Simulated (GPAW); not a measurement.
Consider O on a C site in C (monolayer).

```
O C
1.0
     7.38000    0.00000    0.00000
    -3.69000    6.39127    0.00000
     0.00000    0.00000   10.40000
O C
1 17
Direct
  0.99970 0.00072 0.50275
  0.00083 0.33430 0.49874
  0.33222 0.99957 0.50017
  0.00077 0.66816 0.50020
  0.33216 0.33429 0.49931
  0.66610 0.99957 0.49963
  0.33301 0.66736 0.49961
  0.66633 0.33405 0.49946
  0.66605 0.66815 0.50021
  0.23217 0.11690 0.49984
  0.22253 0.44635 0.49885
  0.55568 0.11265 0.49981
  0.22252 0.77784 0.50036
  0.55560 0.44472 0.49948
  0.88349 0.11684 0.49885
  0.55402 0.77785 0.50001
  0.88774 0.44469 0.49903
  0.88344 0.76825 0.50106
```

Absorber: atom 1, with 3 C at 1.49 Å (trigonal planar; the defect atom itself). Method: GPAW, PBE, excited-electron core hole (neutral cell), 18-atom cell with 7.4 Å between holes, 5×5×1 k points, dipole transitions, Gaussian full width 0.9 eV up to 4 eV, rising linearly to 3.5 eV at 25 eV.

Q: Predict the near-edge structure at the O K edge.

Main maxima up to 19 eV above the zero (height): 2.2 eV (8.75) and 8.9 eV (0.85). A K edge sees empty p states; at this planar three-fold site they split into π* (normal to the plane) and σ* (in the plane). The total-energy difference is 544.74 eV. One term is added: -8.91 eV, since the hole is spin-paired here and a spin-polarised one costs that much less in the free atom (computed apart). The photon energy is then 535.83 eV. The functional leaves an error of a few eV in such absolute values.

The O K spectrum (energy from the lowest empty level; intensity scaled to a mean of 1 over the first 19 eV):

```csv
E (eV),isotropic,ε ∥ x,ε ∥ z
-2.0,0.00,0.00,0.00
-1.4,0.00,0.00,0.00
-0.8,0.01,0.02,0.00
-0.2,0.14,0.17,0.06
0.4,0.21,0.18,0.27
1.0,0.66,0.68,0.61
1.6,4.58,6.68,0.32
2.2,8.75,12.96,0.28
2.8,4.75,7.02,0.29
3.4,0.64,0.74,0.48
4.0,0.29,0.11,0.64
4.6,0.17,0.06,0.37
5.2,0.22,0.04,0.57
5.8,0.23,0.05,0.61
6.4,0.18,0.08,0.37
7.0,0.22,0.15,0.37
7.6,0.36,0.33,0.41
8.2,0.64,0.68,0.55
8.8,0.85,0.97,0.60
9.4,0.77,0.91,0.47
10.0,0.56,0.66,0.34
10.6,0.44,0.50,0.31
11.2,0.41,0.45,0.34
11.8,0.43,0.47,0.36
12.4,0.47,0.54,0.32
13.0,0.51,0.63,0.28
13.6,0.56,0.68,0.32
14.2,0.57,0.64,0.42
14.8,0.53,0.53,0.53
15.4,0.51,0.44,0.64
16.0,0.52,0.42,0.72
16.6,0.53,0.44,0.72
17.2,0.52,0.46,0.64
17.8,0.49,0.47,0.54
18.4,0.48,0.46,0.52
19.0,0.49,0.44,0.58
19.6,0.50,0.43,0.66
```

The cell shows no gap over 0.35 eV; the host's own band filling, the defect's levels or the functional may be the cause. Some eV above the zero the states pass the vacuum level, and features normal to the sheet may then be states of the box. In so small a cell the defects form an ordered array, and no site is far from one.

Run times and hardware (GPAW, PBE, C17O, 18 atoms, k-mesh 4×4×1, cutoff 450 eV), all on 4 MPI ranks of Arm Neoverse V2, shared host:

| run | spectrum's k-mesh | empty bands | core hole | wall time |
| --- | --- | --- | --- | --- |
| SCF | – | – | – | 41 s |
| core-level spectrum | 5×5×1 | 139 | XCH | 4.2 min |

[Banner, clock and machine lines of the logs are left out without a mark of their own.]

[Logs are printed without paths, hosts, clocks, repeated set-up lines and the standing remarks that a program may print on its own settings, such as how far it seeks lower states.]

[Hosts, paths, dates, database ids (printed as entryN), source tags and the programs' standing remarks are cut or masked in the printed files.]

[Lists of maxima count a maximum above −3 eV only where it reaches 4 % of the highest in the window and stands out from its surroundings by 2 % of it (1.5 % where it reaches 55 %); shoulders and weaker maxima are passed over, and of the rest the first, up to two pre-edge ones and the few strongest are named.]
